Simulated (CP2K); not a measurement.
## Near-edge X-ray absorption of ethylene glycol by TDDFT

Wanted: line positions and strengths at the C K edge of ethylene glycol.

Main program and level: CP2K 2026.2; linear-response TDDFT with core-valence separation, all-electron GAPW.

## (1) The starting structure

Bond lengths: O1–C2 1.429 Å, C2–C3 1.524 Å, C3–O4 1.427 Å, O1–H5 0.973 Å, C2–H6 1.094 Å, C2–H7 1.094 Å, C3–H8 1.093 Å, C3–H9 1.094 Å, O4–H10 0.978 Å. Angles: O1–C2–C3 108.6°, O1–C2–H6 107.7°, O1–C2–H7 109.0°, C3–C2–H6 110.6°, C3–C2–H7 111.0°, H6–C2–H7 109.9°, C2–O1–H5 106.7°, C2–C3–O4 109.4°, C2–C3–H8 111.2°, C2–C3–H9 110.9°, O4–C3–H8 108.6°, O4–C3–H9 107.5°, H8–C3–H9 109.2°, C3–O4–H10 104.7°.

## (2) Relaxing the start structure

The start structure is a rough guess, built from the bonding pattern.

The input, run.inp:

```
&GLOBAL
  PROJECT mol
  RUN_TYPE GEO_OPT
  PRINT_LEVEL LOW
  PREFERRED_DIAG_LIBRARY SCALAPACK
&END GLOBAL
&MOTION
  &GEO_OPT
    OPTIMIZER BFGS
    MAX_ITER 60
    MAX_FORCE 6.0E-4
    MAX_DR 6.0E-3
    RMS_DR 3.0E-3
  &END GEO_OPT
&END MOTION
&FORCE_EVAL
  &DFT
    BASIS_SET_FILE_NAME BASIS_MOLOPT_UZH
    POTENTIAL_FILE_NAME POTENTIAL_UZH
    CHARGE 0
    &MGRID
      CUTOFF 320
      REL_CUTOFF 40
    &END MGRID
    &SCF
      EPS_SCF 1.0E-6
      MAX_SCF 60
    &END SCF
    &XC
      &XC_FUNCTIONAL PBE
      &END XC_FUNCTIONAL
    &END XC
  &END DFT
  &SUBSYS
    &CELL
      ABC 11 11 11
      PERIODIC XYZ
    &END CELL
    &TOPOLOGY
      &CENTER_COORDINATES
      &END CENTER_COORDINATES
    &END TOPOLOGY
    &COORD
      O     1.293900   -0.700900    0.183800
      C     0.532300    0.479500   -0.077400
      C    -0.909400    0.074300   -0.357600
      O    -1.431000   -0.627200    0.769800
      H     2.203500   -0.410800    0.373700
      H     0.588000    1.115100    0.811700
      H     0.965900    1.001400   -0.935000
      H    -1.536100    0.950300   -0.544800
      H    -0.965400   -0.598200   -1.219200
      H    -0.741700   -1.283500    0.995000
    &END COORD
    &KIND O
      BASIS_SET TZV2P-MOLOPT-PBE-GTH-q6
      POTENTIAL GTH-PBE-q6
    &END KIND
    &KIND C
      BASIS_SET TZV2P-MOLOPT-PBE-GTH-q4
      POTENTIAL GTH-PBE-q4
    &END KIND
    &KIND H
      BASIS_SET TZV2P-MOLOPT-PBE-GTH-q1
      POTENTIAL GTH-PBE-q1
    &END KIND
  &END SUBSYS
&END FORCE_EVAL
```

Command:

```bash
OMP_NUM_THREADS=2 cp2k.psmp -i run.inp -o run.out
```

Numbers of over 12 decimals in the logs are rounded to 6 here.

The log of the run:

```text
 [... set-up and first SCF ...]
    13 DIIS/Diag.  0.15E-05    0.7     0.00000080       -46.9833569282 -9.26E-12
  *** SCF run converged in    13 steps ***
  Electronic density on regular grids:        -26.0000000158       -0.0000000158
  Core density on regular grids:               25.9999999987       -0.0000000013
  Total charge density on r-space grids:       -0.0000000171
  Total charge density g-space grids:          -0.0000000171
  Overlap energy of the core charge distribution:               1.20635e-06
[...]
Total charge density on r-space grids:        0.0000001843
  Total charge density g-space grids:           0.0000001843
  Overlap energy of the core charge distribution:               9.6674e-07
  Self energy of the core charge distribution:               -118.184587
  Core Hamiltonian energy:                                     35.120810
  Hartree energy:                                              48.743911
  Exchange-correlation energy:                                -12.666376
  Total energy:                                               -46.986241
 ENERGY| Total FORCE_EVAL ( QS ) energy [hartree]            -46.986241
```

It took 2.7 min on 2 threads of Arm Neoverse V2, shared host; peak memory 0.76 GiB; 4.4 min of CPU time.

The optimisation converged. Bond lengths (Å): O1–C2 1.445, C2–C3 1.517, C3–O4 1.434, O–H 0.971 to 0.975, C–H 1.099 to 1.105.

## (3) C K edge, PBEh(45%), aug-cc-pVDZ

One atom of each bonding pattern is excited: C2 (bonded to C, O and 2 H). In this conformer some atoms with the same bonds differ in their surroundings; their lines aren't computed.

The input, run.inp:

```
&GLOBAL
  PROJECT mol
  RUN_TYPE ENERGY
  PRINT_LEVEL LOW
  PREFERRED_DIAG_LIBRARY SCALAPACK
&END GLOBAL
&FORCE_EVAL
  &DFT
    BASIS_SET_FILE_NAME EMSL_BASIS_SETS
    POTENTIAL_FILE_NAME POTENTIAL
    AUTO_BASIS RI_XAS MEDIUM
    CHARGE 0
    &MGRID
      CUTOFF 300
      REL_CUTOFF 50
      NGRIDS 5
    &END MGRID
    &QS
      METHOD GAPW
    &END QS
    &POISSON
      PERIODIC NONE
      PSOLVER WAVELET
    &END POISSON
    &SCF
      SCF_GUESS ATOMIC
      EPS_SCF 1.0E-07
      MAX_SCF 60
    &END SCF
    &XC
      &XC_FUNCTIONAL
        &HYB_GGA_XC_PBEH
          _BETA 0.45
        &END HYB_GGA_XC_PBEH
      &END XC_FUNCTIONAL
      &HF
        FRACTION 0.45
        &MEMORY
          MAX_MEMORY 3600
        &END MEMORY
      &END HF
    &END XC
    &XAS_TDP
      &DONOR_STATES
        DEFINE_EXCITED BY_INDEX
        ATOM_LIST 2
        STATE_TYPES 1s
        N_SEARCH 4
        LOCALIZE
      &END DONOR_STATES
      TAMM_DANCOFF T
      N_EXCITED 30
      GRID C 150 200
      &KERNEL
        RI_REGION 3
        &XC_FUNCTIONAL
          &HYB_GGA_XC_PBEH
            _BETA 0.45
          &END HYB_GGA_XC_PBEH
        &END XC_FUNCTIONAL
        &EXACT_EXCHANGE
          FRACTION 0.45
        &END EXACT_EXCHANGE
      &END KERNEL
    &END XAS_TDP
    &LOCALIZE
    &END LOCALIZE
  &END DFT
  &SUBSYS
    &CELL
      ABC 12 12 12
      PERIODIC NONE
    &END CELL
    &TOPOLOGY
      &CENTER_COORDINATES
      &END CENTER_COORDINATES
    &END TOPOLOGY
    &COORD
      O     1.310992   -0.704101    0.147517
      C     0.545047    0.493661   -0.111478
      C    -0.883888    0.046916   -0.356226
      O    -1.440029   -0.612509    0.789159
      H     2.168447   -0.445610    0.522327
      H     0.580008    1.170841    0.758038
      H     0.932506    1.026090   -0.998255
      H    -1.517600    0.921451   -0.557977
      H    -0.914150   -0.613610   -1.241615
      H    -0.781334   -1.283129    1.048511
    &END COORD
    &KIND O
      BASIS_SET aug-cc-pVDZ
      POTENTIAL ALL
    &END KIND
    &KIND C
      BASIS_SET aug-cc-pVDZ
      POTENTIAL ALL
    &END KIND
    &KIND H
      BASIS_SET aug-cc-pVDZ
      POTENTIAL ALL
    &END KIND
  &END SUBSYS
&END FORCE_EVAL
```

The log of the run:

```text
[banner, memory and clock lines left out]
 [... set-up lines ...]
 [... banner ...]
 TOTAL NUMBERS AND MAXIMUM NUMBERS
  Total number of            - Atomic kinds:                                   3
                             - Atoms:                                         10
                             - Shell sets:                                    62
                             - Shells:                                        66
                             - Primitive Cartesian functions:                110
                             - Cartesian basis functions:                    154
                             - Spherical basis functions:                    146
  Maximum angular momentum of the orbital basis functions:                     2
 SCF PARAMETERS         Density guess:                                    ATOMIC
                        max_scf:                                              60
                        max_scf_history:                                       0
                        max_diis:                                              4
                        eps_scf:                                        1.00E-07
                        eps_scf_history:                                0.00E+00
                        eps_diis:                                       1.00E-01
                        eps_eigval:                                     1.00E-05
                        level_shift [a.u.]:                             0.000000
                        Mixing method:                           DIRECT_P_MIXING
                        No outer SCF
 Extrapolation method: initial_guess
 Number of electrons:                                                         34
 Number of occupied orbitals:                                                 17
 Number of molecular orbitals:                                                17
 Number of orbital functions:                                                146
 Number of independent orbital functions:                                    146
 SCF WAVEFUNCTION OPTIMIZATION
  Step     Update method      Time    Convergence         Total energy    Change
     1 P_Mix/Diag. 0.40E+00    6.6     0.42312750      -230.7888476526 -2.31E+02
     2 P_Mix/Diag. 0.40E+00    1.8     0.26688786      -230.3504122134  4.38E-01
     3 P_Mix/Diag. 0.40E+00    1.8     0.16927574      -230.1757396554  1.75E-01
     4 P_Mix/Diag. 0.40E+00    1.8     0.10574437      -230.1052408883  7.05E-02
     5 P_Mix/Diag. 0.40E+00    1.8     0.06570977      -230.0757303663  2.95E-02
     6 DIIS/Diag.  0.36E-02    1.8     0.04331238      -230.0627788909  1.30E-02
     7 DIIS/Diag.  0.82E-03    1.8     0.00121393      -230.0504407420  1.23E-02
     8 DIIS/Diag.  0.81E-03    1.8     0.00027812      -230.0504413203 -5.78E-07
     9 DIIS/Diag.  0.16E-03    1.8     0.00009776      -230.0504417963 -4.76E-07
    10 DIIS/Diag.  0.62E-04    1.8     0.00006713      -230.0504418095 -1.31E-08
    11 DIIS/Diag.  0.52E-05    1.8     0.00000207      -230.0504418234 -1.39E-08
    12 DIIS/Diag.  0.23E-05    1.8     0.00000137      -230.0504418235 -6.07E-11
    13 DIIS/Diag.  0.64E-06    1.7     0.00000037      -230.0504418235 -7.39E-12
    14 DIIS/Diag.  0.53E-06    1.7     0.00000020      -230.0504418235 -4.26E-13
    15 DIIS/Diag.  0.84E-07    1.8     0.00000004      -230.0504418235 -1.99E-13
  *** SCF run converged in    15 steps ***
  Electronic density on regular grids:        -26.5275275877        7.4724724123
  Core density on regular grids:               34.0000000000       -0.0000000000
  Hard and soft densities (Lebedev):         -151.6562081895     -144.1837352535
  Total Rho_soft + Rho1_hard - Rho1_soft      -34.0000005237
  Total charge density (r-space):              -0.0000005237
  Total Rho_soft + Rho0_soft (g-space):        -0.0000005927
  Overlap energy of the core charge distribution:               2.67911e-06
  Self energy of the core charge distribution:               -212.508577
  Core Hamiltonian energy:                                    -24.620619
  Hartree energy:                                              69.231539
  Exchange-correlation energy:                                 -7.668269
  Hartree-Fock Exchange energy:                               -13.020597
  GAPW| Exc from hard and soft atomic rho1:                    -9.332777
  GAPW| local Eh = 1 center integrals:                        -32.131144
  Total energy:                                              -230.050442
  !===========================================================================!
  !                              XAS TDP                                      !
  !    Starting TDDFPT driven X-rays absorption spectroscopy calculations     !
  !===========================================================================!
  # Create and initialize the XAS_TDP environment
 LOCALIZE| The spread relative to a set of orbitals is computed
 LOCALIZE| Orbitals to be localized: Those with index between          1 and        4
 LOCALIZE| Spread defined by the Berry phase operator
 LOCALIZE| Optimal unitary transformation generated by Jacobi algorithm
  XAS_TDP| Reference calculation: Restricted Closed-Shell Kohn-Sham
  XAS_TDP| Tamm-Dancoff Approximation (TDA): On
  XAS_TDP| Transition Dipole Representation: VELOCITY
  XAS_TDP| EPS_PGF_XAS: 1.0E-05 (= EPS_PGF_ORB)
  XAS_TDP| EPS_FILTER: 1.0E-10
  XAS_TDP| Radial Grid(s) Info: Kind,  na,  nr
                                   C, 150, 200
  XAS_TDP| RI Region's Radius:  3.00 Ang
  XAS_TDP| XC Kernel Functional(s) used for the kernel:
 [... set-up lines ...]
  XAS_TDP| Exact Exchange Kernel: Yes
  EXACT_EXCHANGE| Scale: 0.450
  EXACT_EXCHANGE| Potential : Coulomb
  EXACT_EXCHANGE| EPS_SCREENING: 1.0E-08
  XAS_TDP| Overlap matrix occupation:  1.00
  # Localizing core orbitals for better identification
    Spread Functional     sum_in -w_i ln(|z_in|^2)    sum_in w_i(1-|z_in|^2)
                          sum_in w_i(1-|z_in|^2)/n
    Initial Spread (Berry) :                 0.3101673783        0.3098299112
                                             0.0774574778
    Localization by iterative Jacobi rotation
    Localization  for spin   1 converged in      2 iterations
    Spread Functional     sum_in -w_i ln(|z_in|^2)    sum_in w_i(1-|z_in|^2)
                          sum_in w_i(1-|z_in|^2)/n
    Total Spread (Berry) :                   0.3037075482        0.3033869488
                                             0.0758467372
  # Diagonalize localized MOs wrt the KS matrix in the subspace of each excited
    atom for better donor state identification.
  # Assign the relevant subset of the    4  lowest energy MOs to excited atoms
                    Associated    Associated        Distance to   MO spread (Ang^2)
  Spin  MO index    atom index     atom kind    MO center (Ang)   -w_i ln(|z_ij|^2)
     1         3             2             C          8.440E-05           2.755E-02
  # Integrating the xc kernel on the atomic grids ...
      Excited atom, natoms in RI_REGION:
                 2                   10
  # Computing the RI 3-center Coulomb integrals ...
  # Computing the RI 3-center Exchange integrals for batch    1(/   1) of 1 atoms of kind: C
  # Start of calculations for donor state of type 1s for atom   2 of kind C
    The following localized MO(s) have been associated with the donor state(s)
    based on the overlap with the components of a minimal STO basis:
                                             Spin   MO index     overlap(sum)
                                                1          3          0.99238
    The next best overlap for spin 1 is 0.00000 for MO with index    1
    Mulliken population analysis retricted to the associated MO(s) yields:
                                                  Spin  MO index     charge
                                                     1         3      0.992
    Calculations done:
    First singlet XAS excitation energy (eV):                284.717133
  !===========================================================================!
  !     End of TDDFPT driven X-rays absorption spectroscopy calculations      !
  !===========================================================================!
 ENERGY| Total FORCE_EVAL ( QS ) energy [hartree]           -230.050442
```

Wall time 37 s (2 threads); peak memory 1.4 GiB.

146 basis functions. The leading line of an atom is its first one with 35 % of the strongest within 2.5 eV of its lowest line over the strength cut. The first lines with a strength over 0.0015, states within 0.01 eV together:

| atom | energy (eV) | states | strength, one atom |
| --- | --- | --- | --- |
| C2 (bonded to C, O and 2 H) | 284.72 | 1 | 0.0233 |
|  | 285.49 | 1 | 0.0130 |
|  | 285.82 | 1 | 0.0234 |
|  | 286.85 | 1 | 0.0192 |
|  | 287.09 | 1 | 0.0018 |
|  | 287.18 | 1 | 0.0049 |
|  | 288.05 | 1 | 0.0103 |

On this uncorrected scale the thresholds (GW2X ionisation energy less its shift, from the run below) lie at C2 287.4 eV; lines above them are discretised continuum.

Broadened with Gaussians of full width 0.5 eV, alike atoms added (oscillator strength per eV; rows of zeros left out):

| E (eV) | sum |
| --- | --- |
| 284.25 | 0.004 |
| 284.50 | 0.026 |
| 284.75 | 0.043 |
| 285.00 | 0.020 |
| 285.25 | 0.016 |
| 285.50 | 0.038 |
| 285.75 | 0.053 |
| 286.00 | 0.032 |
| 286.25 | 0.008 |
| 286.50 | 0.012 |
| 286.75 | 0.035 |
| 287.00 | 0.038 |
| 287.25 | 0.019 |
| 287.50 | 0.007 |
| 287.75 | 0.012 |
| 288.00 | 0.040 |
| 288.25 | 0.059 |
| 288.50 | 0.045 |
| 288.75 | 0.031 |
| 289.00 | 0.013 |
| 289.25 | 0.004 |
| 289.50 | 0.007 |
| 289.75 | 0.012 |
| 290.00 | 0.026 |
| 290.25 | 0.031 |
| 290.50 | 0.012 |
| 290.75 | 0.007 |
| 291.00 | 0.012 |
| 291.25 | 0.013 |
| 291.50 | 0.011 |
| 291.75 | 0.004 |
| 292.25 | 0.001 |
| 292.50 | 0.004 |
| 292.75 | 0.009 |
| 293.00 | 0.013 |
| 293.25 | 0.012 |
| 293.50 | 0.018 |
| 293.75 | 0.029 |

## (4) GW2X correction, C K edge

Changed: GW2X switched on. The orbitals of the earlier run with this functional and basis are copied in, so most of the SCF is skipped.

Changes to run.inp since step 3:

```diff
@@ -25,3 +25,3 @@
     &SCF
-      SCF_GUESS ATOMIC
+      SCF_GUESS RESTART
       EPS_SCF 1.0E-07
@@ -64,2 +64,4 @@
       &END KERNEL
+      &GW2X
+      &END GW2X
     &END XAS_TDP
```

The log of the run:

```text
 [... SCF ...]
 Total energy:                                              -230.050442
 [...]
  # Start of calculations for donor state of type 1s for atom   2 of kind C
    The following localized MO(s) have been associated with the donor state(s)
    based on the overlap with the components of a minimal STO basis:
                                             Spin   MO index     overlap(sum)
                                                1          3          0.99238
    The next best overlap for spin 1 is 0.00000 for MO with index    1
    Mulliken population analysis retricted to the associated MO(s) yields:
                                                  Spin  MO index     charge
                                                     1         3      0.992
    - GW2X correction for donor MO with spin  1 and MO index    3:
                             iteration                convergence (eV)
                                     1                       11.365496
                                     2                        1.235073
                                     3                        0.007281
      Final GW2X shift for this donor MO (eV):   6.476207
    Calculations done:
    First singlet XAS excitation energy (eV):                291.193339
    Ionization potentials for XPS (GW2X):                    293.847783
  !===========================================================================!
  !     End of TDDFPT driven X-rays absorption spectroscopy calculations      !
  !===========================================================================!
 ENERGY| Total FORCE_EVAL ( QS ) energy [hartree]           -228.963459
```

It took 13 s on 2 threads; peak memory 1.4 GiB.

The closing ENERGY line (-228.963 Ha) differs from the SCF total energy (-230.050 Ha); it is printed after the GW2X step and isn't used here.

Against PBEh(45%) in aug-cc-pVDZ, the leading line moves by +6.47 eV, to 291.19 eV.

| atom | GW2X shift (eV) | core ionisation energy (eV) | leading line (eV) | term value (eV) |
| --- | --- | --- | --- | --- |
| C2 | 6.48 | 293.85 | 291.19 | 2.66 |

## (5) Another functional, C K edge

Changed: functional from PBEh(45%) to PBE0.

Changes to run.inp since step 3:

```diff
@@ -32,3 +32,2 @@
         &HYB_GGA_XC_PBEH
-          _BETA 0.45
         &END HYB_GGA_XC_PBEH
@@ -36,3 +35,3 @@
       &HF
-        FRACTION 0.45
+        FRACTION 0.25
         &MEMORY
@@ -57,3 +56,2 @@
           &HYB_GGA_XC_PBEH
-            _BETA 0.45
           &END HYB_GGA_XC_PBEH
@@ -61,3 +59,3 @@
         &EXACT_EXCHANGE
-          FRACTION 0.45
+          FRACTION 0.25
         &END EXACT_EXCHANGE
```

The log of the run:

```text
 [... SCF ...]
 Total energy:                                              -230.036195
 [...]
  # Start of calculations for donor state of type 1s for atom   2 of kind C
    The following localized MO(s) have been associated with the donor state(s)
    based on the overlap with the components of a minimal STO basis:
                                             Spin   MO index     overlap(sum)
                                                1          3          0.99098
    The next best overlap for spin 1 is 0.00000 for MO with index    1
    Mulliken population analysis retricted to the associated MO(s) yields:
                                                  Spin  MO index     charge
                                                     1         3      0.991
    Calculations done:
    First singlet XAS excitation energy (eV):                278.289004
  !===========================================================================!
  !     End of TDDFPT driven X-rays absorption spectroscopy calculations      !
  !===========================================================================!
 ENERGY| Total FORCE_EVAL ( QS ) energy [hartree]           -230.036195
```

Elapsed: 37 s, on 2 threads; peak memory 1.4 GiB; 62 s of CPU time.

Against PBEh(45%) in aug-cc-pVDZ, the leading line moves by -6.43 eV, to 278.29 eV; the strength of C2's goes from 0.0233 to 0.0089, so the two may not be the same state.

[end of part 1 of 2]

[Banner, clock and machine lines of the logs are left out without a mark of their own.]

[Logs are printed without paths, hosts, clocks, repeated set-up lines and the standing remarks that a program may print on its own settings, such as how far it seeks lower states.]

[Hosts, paths, dates, database ids (printed as entryN), source tags and the programs' standing remarks are cut or masked in the printed files.]
